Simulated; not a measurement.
# V_Ga (−3) in a 36-atom cell of GaN (F-43m), part 2 of 2

One charge state (−3) of a vacancy in GaN (F-43m), run in a cell of 36 host atoms with 1 Ga taken out.

Plane-wave PAW DFT, r2SCAN; relaxation and single points of a defect supercell at fixed charge in a uniform background.

So far: Set-up; Relaxation, r2SCAN.

## (3) Single point

Level of this step: plane-wave PAW DFT, r2SCAN; single point of a charged defect supercell on the structure relaxed with r2SCAN; PAW set soft_1.

The relaxed structure is kept and the sampling changed to a 2×2×2 shifted mesh. This run also reports how far each state near the gap is spread.

The sampling is now a 2×2×2 shifted mesh.

The input, qm3.point/input.yaml:

```yaml
crystal:
  checkpoint: "../qm3.relax.run"
  host: checkpoint
total_charge: -3
basis:
  ecutwfc: 500
  xc_grid: 2
hamiltonian:
  xc: r2scan
  pseudopotentials: { kind: paw, paw: { folder: soft_1 } }
kpoints:
  mp_grid: { grid: [2, 2, 2], shift: [0.5, 0.5, 0.5] }
scf:
  occupations: { method: fermi_dirac, width: 0.01 }
  max_iter: 60
output:
  forces: true
  eigenvalues: true
  charged_corrections:
    epsilon: 6.0
    static_epsilon: 10.56
    defect_position: [0.5, 0.333333, 0.666667]
  eigenstates: { localisation: true }
  populations: true
checkpoint:
  read: "../qm3.relax.run"
  write: "../qm3.point.run"
  compress: false
  write_wavefunctions: false
  write_every: 100000
```

Run with:

```bash
> dft run input.yaml --threads 8 --pin off --max-ram 15073MiB --backend cpu --events-out ev --progress --plain --runs-dir out
```

Numbers of over 12 decimals in the logs are rounded to 6 here.

What it wrote:

```text
[...]
crystal.checkpoint: the structure is that of <dir>, a `relax` run, at its step 5: its result, under r2scan at a charge of -3 e; 35 atoms read, 0 with a starting moment; crystal.structure_sha256 for this input is
[...]
Crystal: 35 atoms, lattice volume = 409.569 Å³
Basis set: ecut = 500 eV, 10411 PW (Γ), exchange–correlation on 96×144×144 points (8 copies of the dense FFT grid, shifted against one another)
Bands: 192, of which v1, the nominal top of the filled ones, is band 157 counted from 1 (156 counted from 0)
Symmetry: 1 space group operations
[...]
k-points: 4 of 8 (time reversal used)
[...]
Stability of the state it starts from, as read at its close in the unpolarized treatment: not read negative (Ritz values of 1 − χ₀K, real part plus size of imaginary part, from 0.96 to 1.2, by its mixing steps under no symmetry)
[...]
SCF iter   7: F=-71348.338541 eV  HF=-71348.338541 eV  |F-HF|=6.98e-9  |Δ(HF+E_count)|=   2.07e-7  Δρ=3.65e-6  dr2=5.32e-8  dr2_τ=8.01e-9  ethr=3.18e-11  ⟨swp⟩=6.5  Hψ=2647  notcnv=0
SCF 1 converged in 7 iterations: F = -71348.338541 eV  dr2 = 5.32e-8
[...]
SCF converged after 7 iterations
Free energy (F): -71348.338541 eV
[...]
Internal energy: -71348.338541 eV  (E = F + TS)
E sigma→0 (E₀):  -71348.338541 eV
Fermi energy:    10.969805 eV
[...]
--- Forces (eV/Å), atoms counted from 1 ---
  atom   1  Ga     0.05920517     0.01941901     0.00939692
  atom   2  N     -0.03551322    -0.04603549    -0.01560074
  [... 4 atoms left out ...]
  atom   7  Ga     0.02726613     0.02095453     0.00157430
  [... 4 atoms left out ...]
  atom  12  N     -0.04880185    -0.06575427    -0.06479311
  [... 4 atoms left out ...]
  atom  17  Ga     0.02729718     0.00399926     0.02078730
  [... 1 atom left out ...]
  atom  19  Ga     0.05120801     0.02943433     0.00287036
  [... 4 atoms left out ...]
  atom  24  N     -0.02918864    -0.05613439     0.06737695
  atom  25  Ga     0.03321627     0.01971358     0.01015018
  [... 2 atoms left out ...]
  atom  28  N     -0.02474718     0.06305651    -0.06060879
  atom  29  N     -0.11721380     0.03309384     0.03699517
  [... 2 atoms left out ...]
  atom  32  Ga     0.04936407     0.00870837     0.02808863
  [... 1 atom left out ...]
  atom  34  Ga     0.03201601     0.01158722     0.01621099
  [... 1 atom left out ...]
  max |Σ_I F_I| component: 2.02e-3 eV/Å
--- Charged-cell corrections in eV (Makov–Payne, q = -3.000 e, ε = 6.000 of the electrons, 10.560 with the ions) ---
[...]
E_corr1          = +4.078167  (monopole, q²α_M/2εL)
  F Makov-Payne    = n/a  (the rows are of the electrons' constant alone; dft place-levels tells what screens the charge)
[...]
--- Band table (eV) ---
[...]
[... further k-points left out ...]
--- Löwdin populations: 35 sites ---
  site symbol       q [e]
     0     Ga     12.2242
     1      N      5.8464
  [... 4 atoms left out ...]
     6     Ga     12.2354
  [... 4 atoms left out ...]
    11      N      5.8824
  [... 4 atoms left out ...]
    16     Ga     12.2353
  [... 1 atom left out ...]
    18     Ga     12.2276
  [... 4 atoms left out ...]
    23      N      5.8863
    24     Ga     12.2357
  [... 2 atoms left out ...]
    27      N      5.8864
    28      N      5.8875
  [... 2 atoms left out ...]
    31     Ga     12.2276
  [... 1 atom left out ...]
    33     Ga     12.2357
  [... 1 atom left out ...]
  spilling = 0.002086 (of n_electrons = 314.000000)
```

Elapsed: 34 s, on 8 threads of Arm Neoverse N1, shared host; peak memory 2.2 GiB; 3.9 min of CPU time.

Under r2SCAN at a 2×2×2 shifted mesh the largest force component on this structure is 0.12 eV/Å, so it isn't at rest in these settings.

States next to the filling edge at the first k-point, on the run's own zero (eigenstates.tsv). The participation number counts the atoms that a state is spread over, of 35; bands count from 0.

| spin | band | energy (eV) | occupation | participation | largest share on | share |
| --- | --- | --- | --- | --- | --- | --- |
| both | 151 | 8.223 | 2.00 | 20.6 | N28 | 0.08 |
| both | 152 | 8.311 | 2.00 | 14.7 | N24 | 0.13 |
| both | 153 | 8.510 | 2.00 | 19.4 | N29 | 0.09 |
| both | 154 | 9.512 | 2.00 | 8.1 | N29 | 0.22 |
| both | 155 | 9.703 | 2.00 | 4.5 | N28 | 0.32 |
| both | 156 | 9.765 | 2.00 | 3.2 | N12 | 0.41 |
| both | 157 | 11.961 | 0.00 | 33.1 | N14 | 0.04 |
| both | 158 | 13.836 | 0.00 | 31.3 | Ga21 | 0.05 |
| both | 159 | 13.995 | 0.00 | 26.9 | Ga3 | 0.06 |
| both | 160 | 14.058 | 0.00 | 28.3 | Ga1 | 0.06 |
| both | 161 | 14.106 | 0.00 | 28.5 | Ga21 | 0.06 |

Under r2SCAN at the first k-point of a 2×2×2 shifted mesh, the highest filled state is spread over 3 of 35 atoms, and the lowest empty one, 2.20 eV above it, is spread over 33 of 35 atoms.

Löwdin populations of the atoms near the centre, and their excess over far atoms of the same element, which can also hold differences between inequivalent host sites (the log counts sites from 0):

| atom | distance from the centre (Å) | electrons | excess |
| --- | --- | --- | --- |
| N29 | 2.01 | 5.888 | 0.037 |
| N12 | 2.02 | 5.882 | 0.032 |
| N28 | 2.09 | 5.886 | 0.036 |
| N24 | 2.09 | 5.886 | 0.035 |
| Ga34 | 3.11 | 12.236 | 0.010 |
| Ga25 | 3.11 | 12.236 | 0.010 |
| Ga32 | 3.12 | 12.228 | 0.001 |
| Ga17 | 3.13 | 12.235 | 0.009 |

## (4) Results

| Property | Result |
| --- | --- |
| charge | −3 |
| total moment | none, the run has no spin polarisation |
| energy gained in the first finished relaxation of this state as set up | 1.65 eV, from the randomly displaced start |
| largest displacement from the ideal sites | 0.14 Å |
| atoms nearest to the centre | N 2.01, N 2.02, N 2.09, N 2.09, Ga 3.11, Ga 3.11, Ga 3.12, Ga 3.13, Ga 3.13, Ga 3.13, Ga 3.13, Ga 3.14, Ga 3.14, Ga 3.14 Å |
| highest filled state at the first k-point | spread over 3 of 35 atoms |
| lowest empty state at the first k-point | 2.20 eV above it, spread over 33 of 35 atoms |

At charge −3 the cell relaxes by 1.65 eV from its start (a figure that depends in part on that start) in its first finished relaxation; after the last one (r2SCAN) atoms stand up to 0.14 Å from the ideal sites; at the first k-point the highest filled state is spread over 3 of 35 atoms and the lowest empty one lies 2.20 eV above it. The energy fell by 1.650 eV from the randomly displaced start; against the sites as typed, N28 ends farthest off, by 0.14 Å, once the mean shift is taken out. Keep in mind: the images are only 6.4 Å apart; r2SCAN makes the gap too small and tends to spread out bound carriers; force components of up to 0.12 eV/Å remain in a run at the final settings.

[Logs are printed without paths, hosts, clocks, repeated set-up lines and the standing remarks that a program may print on its own settings, such as how far it seeks lower states.]

[Hosts, paths, dates, database ids (printed as entryN), source tags and the programs' standing remarks are cut or masked in the printed files.]

[A defect's name tells the site on which it was built; relaxed atoms can leave that site.]

[For some hosts the program warned that the k-mesh of the response run may be too coarse for force constants and the static dielectric constant; such warnings are not shown here.]
